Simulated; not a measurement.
# What other settings do to the phonons of (PbS)1(PbSe)2 [001] superlattice, started as rocksalt type

Aim: a phonon run on (PbS)1(PbSe)2 [001] superlattice, started as rocksalt type at the usual settings, then tests of other inputs against it.

Method: DFT LDA, scalar-relativistic, plane waves, PAW.

The structure was built from a prototype and need not be the compound's stable phase.

## 1. The starting structure

The structure is tetragonal, space group I4/mmm (No. 139). Conventional cell: a = 4.229 Å, b = 4.229 Å, c = 17.924 Å, α = 90.00°, β = 90.00°, γ = 90.00°. Nearest to Pb lie 4 S at 2.99 Å and 2 Se at 3.00 Å. Nearest to Pb lie 1 S at 2.92 Å and 5 Se at 2.99 to 3.04 Å. Nearest to S lie 6 Pb at 2.92 to 2.99 Å. Nearest to Se lie 6 Pb at 2.99 to 3.04 Å. Farther neighbours and most contacts between anions are not listed.

## 2. Linear response at the zone centre

The cell comes from relaxations at this level that are not shown. The zone centre is the only wavevector solved here; it holds the modes that light can see, as far as symmetry allows. No field response is asked, and the gap on the mesh is small against the smearing.

input.yaml reads:

```yaml
crystal:
  lattice:
    - [2.9901564609, 2.9901564609, 0.0]
    - [-2.9901564609, 2.9901564609, 0.0]
    - [2.9901564609, 0.0, 8.9622238286]
  atoms:
    - { symbol: Pb, position: [0.0, 0.0, 0.0] }
    - { symbol: Pb, position: [0.3369746693, 0.6630253307, 0.3260506614] }
    - { symbol: Pb, position: [0.6630253307, 0.3369746693, 0.6739493386] }
    - { symbol: S, position: [0.5, 0.5, 0.0] }
    - { symbol: Se, position: [0.8327765682, 0.1672234318, 0.3344468635] }
    - { symbol: Se, position: [0.1672234318, 0.8327765682, 0.6655531365] }
kpoints:
  mp_grid: { grid: [8, 8, 8] }
hamiltonian:
  xc: lda
scf:
  occupations: { method: gaussian, width: 0.1 }
output:
  eigenvalues: true
phonons:
  method: dfpt
```

Started as:

```sh
dft run input.yaml --threads 8 --pin off --max-ram 14336MiB --backend cpu --events-out ev --progress --plain --runs-dir out
```

Numbers of over 12 decimals in the logs are rounded to 6 here.

Log:

```text
Warning: crystal.symmetry: narrowed to the stabiliser of the run's FFT grids — unitary ops 16 → 4. A phonons.method: dfpt run fills in the rows of the dynamical matrix that it does not solve by its symmetry operations, which is exact only for operations that map its FFT grids onto themselves: filled in by any other, the frequencies could depend on the order in which like atoms are typed, or, by more than the grids' own error, on where the crystal sits among the grids' points. Excluded: 12 operations. The run can therefore solve more perturbations, solve them on more k-points, or both, and cost more. [rest of the remark cut]
Engine: dft, x86_64-unknown-linux-gnu
Pseudopotentials: kind: paw
Pseudopotential: Pb, paw, valence charge 14, recommended cutoff 420 eV (normal), Pb.paw
Pseudopotential: S, paw, valence charge 6, recommended cutoff 420 eV (normal), S.paw
Pseudopotential: Se, paw, valence charge 16, recommended cutoff 420 eV (normal), Se.paw
Functional definition: SPW92
  exchange = slater_x
  correlation = pw_c
Crystal: 6 atoms, lattice volume = 160.263 Å³
Basis set: ecut = 420 eV, 3097 PW (Γ), exchange–correlation on 60×60×128 points (8 copies of the dense FFT grid, shifted against one another)
Bands: 48, of which v1, the nominal top of the filled ones, is band 40 counted from 1 (39 counted from 0)
Symmetry: 16 space group operations
k-points: 150 of 512 (irreducible under 2 space group operations, time reversal used)
Non-local potential: Pb, projectors of the file, l = 0: 2, l = 1: 2, l = 2: 2, l = 3: 2
Non-local potential: S, projectors of the file, l = 0: 2, l = 1: 2, l = 2: 2
Non-local potential: Se, projectors of the file, l = 0: 2, l = 1: 2, l = 2: 3, l = 3: 1
PAW form: soft (Blöchl's): semilocal exchange-correlation on the pseudo side does not see the compensation charge
PAW frozen core: Pb, regenerated for the run's functional, and the local potential with it (the file was generated under x = pbe(κ = 0.804, μ = 0.219515), c = pbe(β = 0.066725))
PAW frozen core: S, regenerated for the run's functional, and the local potential with it (the file was generated under x = pbe(κ = 0.804, μ = 0.219515), c = pbe(β = 0.066725))
PAW frozen core: Se, regenerated for the run's functional, and the local potential with it (the file was generated under x = pbe(κ = 0.804, μ = 0.219515), c = pbe(β = 0.066725))
PAW one-centre angular grid: Pb, 590 points (default); XC on 64 Gauss nodes
PAW one-centre angular grid: S, 110 points (default); XC on 64 Gauss nodes
PAW one-centre angular grid: Se, 590 points (default); XC on 64 Gauss nodes
Initial density: superposition of atomic densities (neutral atoms: chi_scale 0, normalization atom), corrected by the library's trained network
Initial wavefunctions: pseudopotential atomic-orbital guess
Functional: x = slater, c = lda
SCF iter   1: F=—  HF=-46446.234139 eV  |F-HF|=—  |Δ(HF+E_count)|=         —  Δρ=4.93e-3  dr2=4.37e-2  ethr=1.77e-3  ⟨swp⟩=8.7  Hψ=30668  notcnv=0
preconditioner: auto → Kerker (q_TF=auto, 2.430 Å⁻¹)  [metal: Δε(μ)=0.004 eV  Ē_g=14.307 eV  σ=0.100 eV  W_gap=0.02  n_scr=42 (ndim 8)  ℏωp=22.7 eV  f_vac=0.009  D(μ)=0.19/eV (n_scr^D=0)]
SCF iter   2: F=—  HF=-46446.222111 eV  |F-HF|=—  |Δ(HF+E_count)|=   1.20e-2  Δρ=2.73e-3  dr2=1.17e-2  ethr=5.46e-5  ⟨swp⟩=1.0  Hψ=8401  notcnv=0
SCF iter   3: F=—  HF=-46446.218724 eV  |F-HF|=—  |Δ(HF+E_count)|=   3.39e-3  Δρ=4.96e-4  dr2=8.26e-4  ethr=1.46e-5  ⟨swp⟩=2.8  Hψ=11326  notcnv=0
SCF iter   4: F=—  HF=-46446.218596 eV  |F-HF|=—  |Δ(HF+E_count)|=   1.28e-4  Δρ=1.99e-4  dr2=2.09e-4  ethr=1.03e-6  ⟨swp⟩=2.0  Hψ=8585  notcnv=0
SCF iter   5: F=—  HF=-46446.218564 eV  |F-HF|=—  |Δ(HF+E_count)|=   3.19e-5  Δρ=6.39e-5  dr2=4.69e-5  ethr=2.61e-7  ⟨swp⟩=2.0  Hψ=12633  notcnv=0
SCF iter   6: F=—  HF=-46446.218558 eV  |F-HF|=—  |Δ(HF+E_count)|=   6.16e-6  Δρ=3.81e-5  dr2=2.86e-5  ethr=5.87e-8  ⟨swp⟩=2.0  Hψ=12787  notcnv=0
SCF iter   7: F=—  HF=-46446.218550 eV  |F-HF|=—  |Δ(HF+E_count)|=   7.36e-6  Δρ=2.14e-5  dr2=4.73e-6  ethr=3.58e-8  ⟨swp⟩=2.3  Hψ=12651  notcnv=0
SCF iter   8: F=—  HF=-46446.218549 eV  |F-HF|=—  |Δ(HF+E_count)|=   1.94e-6  Δρ=8.91e-6  dr2=1.45e-7  ethr=5.91e-9  ⟨swp⟩=2.0  Hψ=8007  notcnv=0
SCF iter   9: F=—  HF=-46446.218549 eV  |F-HF|=—  |Δ(HF+E_count)|=   1.17e-8  Δρ=1.57e-6  dr2=4.73e-9  ethr=1.81e-10  ⟨swp⟩=2.0  Hψ=12671  notcnv=0
SCF iter  10: F=—  HF=-46446.218549 eV  |F-HF|=—  |Δ(HF+E_count)|=   1.68e-9  Δρ=5.69e-7  dr2=6.02e-10  ethr=5.91e-12  ⟨swp⟩=2.0  Hψ=12788  notcnv=0
SCF iter  11: F=—  HF=-46446.218549 eV  |F-HF|=—  |Δ(HF+E_count)|=  1.89e-10  Δρ=1.72e-7  dr2=5.98e-11  ethr=1.00e-12  ⟨swp⟩=2.7  Hψ=10925  notcnv=0
SCF iter  12: F=-46446.218549 eV  HF=-46446.218549 eV  |F-HF|=0.00e0  |Δ(HF+E_count)|=  1.46e-11  Δρ=5.14e-8  dr2=4.82e-12  ethr=1.00e-12  ⟨swp⟩=10.6  Hψ=38464  notcnv=0
SCF 1 converged in 12 iterations: F = -46446.218549 eV  dr2 = 4.82e-12
  greatest PAW one-centre occupation: 1.000 electrons in one spin orbital (limit 2), on the Se atom at site 5 (counted from 0), in its partial waves of l = 2
DFPT response loops at Γ: preconditioner auto → Kerker (q_TF=auto, 2.430 Å⁻¹) (partly filled bands, converged f_vac=0.007); β = 1.00, the filter's whole step (`scf.mixing.beta` (0.50) is not read by the response loops under this deck's `scf.mixing.preconditioner`; to damp them name `kerker` or `kerker_dos`, under which they read `scf.mixing.beta`, and type it under 1.00, their step now; both keys bind the ground state too); Broyden in place of MSR1
SCF converged after 12 iterations
Free energy (F): -46446.218549 eV
Harris-Foulkes:  -46446.218549 eV  (|F-HF|=0.00e0)
Internal energy: -46446.217625 eV  (E = F + TS)
E sigma→0 (E₀):  -46446.218087 eV
Entropy (-TS):   -0.000924 eV (-0.154 meV/atom)
Fermi energy:    9.230888 eV
--- Per-component energies (eV) ---
  E_band       = -895.104236
  E_kinetic    = 1211.693669
  E_local      = -8555.449773  (includes V_loc(G=0)·N_el)
  E_nonlocal   = -86.876166
  E_hartree    = 3900.901166
  E_xc         = -964.180636
  E_vxc        = -689.114582  (∫ρ·V_xc dr)
  E_paw        = -34523.909932  (= ΣΔE_a)
  E_vpaw       = -577.158408  (= ΣTr[D̂ρ^β])
  E_aug_tail   = -0.001216  (compensation charges beyond the density's cutoff)
  E_ewald      = -7432.749518
  E_core_change = 4.354781  (= ΣΔE_core)
  E_smearing   = -0.000924  (= −TS)
  E_closure    = -0.000000  (closes the sum)
  Σ components = -46446.218549   (vs F -46446.218549, Δ=0.00e0)
--- Band table (eV; the first three rows and the last of 150) ---
  k-point 0: bands = [... 36 lower, 5.9731, 7.0221, 7.0376, 7.0376, 12.8463, 13.0602, 13.0686, 13.2372, ... 4 higher]
  k-point 1: bands = [... 36 lower, 6.5481, 7.0104, 7.0104, 7.1513, 12.2130, 12.8928, 13.2849, 13.6411, ... 4 higher]
  k-point 2: bands = [... 36 lower, 6.9312, 6.9312, 7.2981, 7.5403, 11.4940, 12.7703, 12.7816, 13.5538, ... 4 higher]
  k-point 149: bands = [... 36 lower, 5.6048, 5.6225, 7.2464, 7.4557, 12.1232, 12.1263, 12.6561, 13.1969, ... 4 higher]
--- Phonons (Γ-DFPT): 12 representative perturbations + reference, on 150 of 512 k-points (Σ response iterations 39) ---
  ASR residual: 4.509e-5 → 0.000e0 eV/Å²; symmetrization residual: 1.076e-5 eV/Å²
  The last average, over the group as it would stand without the narrowing to the FFT grids, took up to 5.136e-6 eV/Å² of the zone centre's force constants
  ASR residual per site (eV/Å²): 2.49e-5 1.02e-5 1.02e-5 4.51e-5 2.78e-5 2.78e-5
  Γ frequencies (cm⁻¹): 0.00 0.00 0.00 22.46 22.46 33.48 33.48 50.05 54.96 54.96 72.88 81.99 87.31 87.31 94.32 94.32 124.53 174.46
  non-analytic LO–TO correction: not included (Born effective charges unavailable; polar crystals: no LO–TO splitting at Γ)
```

Elapsed: 2.5 min, on 8 threads of Intel Xeon Platinum 8375C at 2.90GHz (Ice Lake), shared host; peak memory 3.8 GiB; 18 min of CPU time.

Numbers from this step:

| Quantity | Value |
| --- | --- |
| volume per atom | 26.71 Å³ |
| gap on the k-mesh | 0.02706 eV |
| sum-rule residual before enforcement | 4.51e-5 eV/Å² |
| point group | 4/mmm |
| highest optical mode at the zone centre (no LO-TO term) | 174.5 cm⁻¹ |
| lowest optical zone-centre mode | 22.46 cm⁻¹ |

Without the LO-TO term. Patterns of degenerate modes are one choice out of their space. Modes at Γ, with each element's share of the kinetic energy:

| mode | frequency (cm⁻¹) | symmetry | Pb % | S % | Se % |
| --- | --- | --- | --- | --- | --- |
| 1 | 0.0 | acoustic | 77 | 4 | 19 |
| 2 | 0.0 | acoustic | 77 | 4 | 19 |
| 3 | 0.0 | acoustic | 77 | 4 | 19 |
| 4 | 22.5 | Eu | 76 | 6 | 18 |
| 5 | 22.5 | Eu | 76 | 6 | 18 |
| 6 | 33.5 | Eg | 82 | 0 | 18 |
| 7 | 33.5 | Eg | 82 | 0 | 18 |
| 8 | 50.0 | A2u | 30 | 7 | 62 |
| 9 | 55.0 | Eu | 38 | 48 | 14 |
| 10 | 55.0 | Eu | 38 | 48 | 14 |
| 11 | 72.9 | A1g | 100 | 0 | 0 |
| 12 | 82.0 | A2u | 93 | 1 | 6 |
| 13 | 87.3 | Eu | 10 | 41 | 49 |
| 14 | 87.3 | Eu | 10 | 41 | 49 |
| 15 | 94.3 | Eg | 18 | 0 | 82 |
| 16 | 94.3 | Eg | 18 | 0 | 82 |
| 17 | 124.5 | A1g | 0 | 0 | 100 |
| 18 | 174.5 | A2u | 0 | 88 | 12 |

Displacements in mode 4 (22.5 cm⁻¹), the largest set to 1:
```
Pb1  0.00  1.00  0.00
Pb2  0.00 -0.22  0.00
Pb3  0.00 -0.22  0.00
S4   0.00 -0.76  0.00
Se5  0.00 -0.58  0.00
Se6  0.00 -0.58  0.00
```

Displacements in mode 18 (174.5 cm⁻¹), the largest set to 1:
```
Pb1  0.00  0.00 -0.01
Pb2  0.00  0.00 -0.01
Pb3  0.00  0.00 -0.01
S4   0.00  0.00  1.00
Se5  0.00  0.00 -0.16
Se6  0.00  0.00 -0.16
```

Before it was imposed, the acoustic sum rule was missed by 4.5e-5 eV/Å². Small misses are needed for a sound result but don't prove that mesh and cutoff are converged. The lowest optical mode is real, 22.5 cm⁻¹.

## 3. Test: Raman on, field off

The change under test: Raman on, field off. Against the base run the input also has a cap on SCF iterations.

Edit input.yaml of step 2 so:

```diff
@@ -18,2 +18,3 @@
   occupations: { method: gaussian, width: 0.1 }
+  max_iter: 70
 output:
@@ -22 +23,3 @@
   method: dfpt
+  raman: true
+  dielectric: false
```

Log:

```text
Error: invalid value for `phonons.raman`: set without dielectric: true under method: dfpt — Raman tensors are formed of the response to a field; remove raman, or set dielectric: true
```

Run time: 0.02 s. Hardware: 8 threads; peak memory 0.043 GiB.

The input was rejected at the start.

The program's message: “Error: invalid value for `phonons.raman`: set without dielectric: true under method: dfpt — Raman tensors are formed of the response to a field; remove raman, or set dielectric: true”

The fault put into the input: Raman tensors without the field response.

## 4. Test: Fermi-Dirac smearing 0.025 eV

The change under test: Fermi-Dirac smearing 0.025 eV. Smearing changes how the states near the Fermi level or the gap screen a displacement. Against the base run the input also has a 2×2×2 q mesh.

input.yaml, the sections that differ from step 3:

```yaml
scf:
  occupations: { method: fermi_dirac, width: 0.025 }
phonons:
  method: dfpt
  qmesh: [2, 2, 2]
  temperatures: { t_max: 1000, t_step: 50 }
  qpath:
    path:
      - [[0.0, 0.0, 0.0], [0.5, 0.5, 0.0], [0.5, 0.5, 0.25], [0.5, 0.0, 0.5], [0.0, 0.0, 0.0], [0.0, 0.0, 0.5], [0.47217109, 0.0, 0.73608554]]
      - [[0.52782891, 0.0, 0.26391446], [0.0, 0.0, 0.0]]
      - [[0.5, 0.5, 0.0], [0.52782891, 0.47217109, 0.02782891]]
      - [[0.47217109, 0.47217109, 0.5], [0.0, 0.0, 0.5]]
    npoints: 10
# crystal, kpoints, hamiltonian, output: as in step 3
```

Log:

```text
Warning: phonons: the dynamical matrix that this run interpolates holds no multipole term above the dipole-dipole one, and a site of this crystal is no centre of inversion, so its interpolated transverse optical and acoustic branches and sound speeds can stay off near Gamma, and the density of states and the thermodynamics with them. What a run solves at a wave vector of phonons.qpoints, Gamma apart, where the deck admits one, is free of this, and under fd what a larger phonons.supercell samples
Warning: crystal.symmetry: narrowed to the stabiliser of the run's FFT grids — unitary ops 16 → 4. A phonons.method: dfpt run fills in the rows of the dynamical matrix that it does not solve by its symmetry operations, which is exact only for operations that map its FFT grids onto themselves: filled in by any other, the frequencies could depend on the order in which like atoms are typed, or, by more than the grids' own error, on where the crystal sits among the grids' points. Excluded: 12 operations. The run can therefore solve more perturbations, solve them on more k-points, or both, and cost more. [rest of the remark cut]
Engine: dft, x86_64-unknown-linux-gnu
Pseudopotentials: kind: paw
Pseudopotential: Pb, paw, valence charge 14, recommended cutoff 420 eV (normal), Pb.paw
Pseudopotential: S, paw, valence charge 6, recommended cutoff 420 eV (normal), S.paw
Pseudopotential: Se, paw, valence charge 16, recommended cutoff 420 eV (normal), Se.paw
Functional definition: SPW92
  exchange = slater_x
  correlation = pw_c
Crystal: 6 atoms, lattice volume = 160.263 Å³
Basis set: ecut = 420 eV, 3097 PW (Γ), exchange–correlation on 60×60×128 points (8 copies of the dense FFT grid, shifted against one another)
Bands: 48, of which v1, the nominal top of the filled ones, is band 40 counted from 1 (39 counted from 0)
Symmetry: 16 space group operations
k-points: 150 of 512 (irreducible under 4 space group operations)
Non-local potential: Pb, projectors of the file, l = 0: 2, l = 1: 2, l = 2: 2, l = 3: 2
Non-local potential: S, projectors of the file, l = 0: 2, l = 1: 2, l = 2: 2
Non-local potential: Se, projectors of the file, l = 0: 2, l = 1: 2, l = 2: 3, l = 3: 1
PAW form: soft (Blöchl's): semilocal exchange-correlation on the pseudo side does not see the compensation charge
PAW frozen core: Pb, regenerated for the run's functional, and the local potential with it (the file was generated under x = pbe(κ = 0.804, μ = 0.219515), c = pbe(β = 0.066725))
PAW frozen core: S, regenerated for the run's functional, and the local potential with it (the file was generated under x = pbe(κ = 0.804, μ = 0.219515), c = pbe(β = 0.066725))
PAW frozen core: Se, regenerated for the run's functional, and the local potential with it (the file was generated under x = pbe(κ = 0.804, μ = 0.219515), c = pbe(β = 0.066725))
[...]
SCF iter   4: F=—  HF=-46446.218261 eV  |F-HF|=—  |Δ(HF+E_count)|=   1.32e-4  Δρ=1.95e-4  dr2=2.07e-4  ethr=1.04e-6  ⟨swp⟩=2.0  Hψ=8592  notcnv=0  defer=364
SCF iter   5: F=—  HF=-46446.218230 eV  |F-HF|=—  |Δ(HF+E_count)|=   3.15e-5  Δρ=6.49e-5  dr2=4.82e-5  ethr=2.59e-7  ⟨swp⟩=2.0  Hψ=12696  notcnv=0  defer=364
SCF iter   6: F=—  HF=-46446.218225 eV  |F-HF|=—  |Δ(HF+E_count)|=   5.21e-6  Δρ=3.86e-5  dr2=2.95e-5  ethr=6.02e-8  ⟨swp⟩=2.0  Hψ=12806  notcnv=0  defer=364
SCF iter   7: F=—  HF=-46446.218217 eV  |F-HF|=—  |Δ(HF+E_count)|=   7.47e-6  Δρ=2.13e-5  dr2=4.61e-6  ethr=3.69e-8  ⟨swp⟩=2.3  Hψ=9529  notcnv=0  defer=364
SCF iter   8: F=—  HF=-46446.218215 eV  |F-HF|=—  |Δ(HF+E_count)|=   1.85e-6  Δρ=8.75e-6  dr2=1.36e-7  ethr=5.76e-9  ⟨swp⟩=2.0  Hψ=8033  notcnv=0  defer=364
SCF iter   9: F=—  HF=-46446.218215 eV  |F-HF|=—  |Δ(HF+E_count)|=   1.76e-8  Δρ=1.38e-6  dr2=3.82e-9  ethr=1.70e-10  ⟨swp⟩=2.0  Hψ=8541  notcnv=0  defer=364
SCF iter  10: F=—  HF=-46446.218215 eV  |F-HF|=—  |Δ(HF+E_count)|=   2.62e-9  Δρ=4.39e-7  dr2=4.53e-10  ethr=4.78e-12  ⟨swp⟩=2.5  Hψ=12370  notcnv=0  defer=364
[...]
SCF 1 converged in 12 iterations: F = -46446.218215 eV  dr2 = 1.40e-12
[...]
Symmetry: 4 space group operations
k-points: 150 of 512
[...]
eigensolver tolerance schedule: the retry pair's looser diagonalisation over-reported the residual by 2437576.32 of it (diagonalisation noise at an unbounded share of the residual, at the tolerance the schedule requests for it); recorded, not acted on — ethr = c·dr2/N_el stays at c = 1.0e-1
[...]
SCF 2 converged in 5 iterations: F = -46446.218215 eV  dr2 = 5.66e-13
k-points: 260 of 512 (irreducible under 1 space group operation, time reversal used)
[...]
SCF 3 converged in 7 iterations: F = -46446.217852 eV  dr2 = 1.34e-11
NSCF: frozen V_eff on 65 k-points
DFPT response loops at Γ: preconditioner auto → Resta (q_TF=auto, 2.430 Å⁻¹)  ε∞=48.1 (no band partly filled); β = 1.00, the filter's whole step (`scf.mixing.beta` (0.50) is not read by the response loops at its default; to damp them type it under 1.00, their step now; it binds the ground state too); Broyden in place of MSR1
── the response to a field inside a basis, on 14×14×8 k-points: an SCF that follows is theirs, and a resumed run solves both again ──
Bands: 41, of which v1, the nominal top of the filled ones, is band 40 counted from 1 (39 counted from 0)
k-points: 420
[...]
Eigensolver: Dense (420 Hₖ)
[...]
SCF 1 converged in 4 iterations: F = -46446.229240 eV  dr2 = 1.98e-8
DFPT response loops at Γ: preconditioner auto → Resta (q_TF=auto, 2.430 Å⁻¹)  ε∞=49.8 (no band partly filled); β = 1.00, the filter's whole step (`scf.mixing.beta` (0.50) is not read by the response loops at its default; to damp them type it under 1.00, their step now; it binds the ground state too); Broyden in place of MSR1
NSCF: frozen V_eff on 59 k-points
NSCF: frozen V_eff on 150 k-points
DFPT response loops at q = (0, 0, 0) (fractional): preconditioner auto → Kerker (q_TF=auto, 2.430 Å⁻¹) (partly filled bands, converged f_vac=0.007); β = 1.00, the filter's whole step (`scf.mixing.beta` (0.50) is not read by the response loops under this deck's `scf.mixing.preconditioner`; to damp them name `kerker` or `kerker_dos`, under which they read `scf.mixing.beta`, and type it under 1.00, their step now; both keys bind the ground state too); Broyden in place of MSR1
```

The job ended after 5 min (8 threads; peak memory 8.2 GiB).

The run was cut off at the time limit after its SCF cycle had converged; no result of it is taken.

The program's message: “Warning: rende”

## 5. Results

| Property | Result |
| --- | --- |
| highest optical mode at the zone centre (no LO-TO term), base | 174 cm⁻¹ |
| lowest optical zone-centre mode, base | 22.5 cm⁻¹ |

In words: With Raman on, field off the run was refused at the start: Raman tensors without the field response. With Fermi-Dirac smearing 0.025 eV the run was stopped at its time limit after 300 s, which says nothing on the setting. With no gap, or one that is small against the smearing, the frequencies hang on the k mesh and the smearing, most of all near Kohn anomalies. A semilocal functional can close a gap that the real compound would have, so the metallic treatment may be an artefact of the level. Spin-orbit coupling is left out, which can matter for the heavy elements here. The starting cell was built on a prototype and not taken from a measurement, so the phase need not exist. These are harmonic frequencies at zero temperature: anharmonic shifts, linewidths and thermal expansion are left out.

[Logs are printed without paths, hosts, clocks, repeated set-up lines and the standing remarks that a program may print on its own settings, such as how far it seeks lower states.]

[Hosts, paths, dates, database ids (printed as entryN), source tags and the programs' standing remarks are cut or masked in the printed files.]
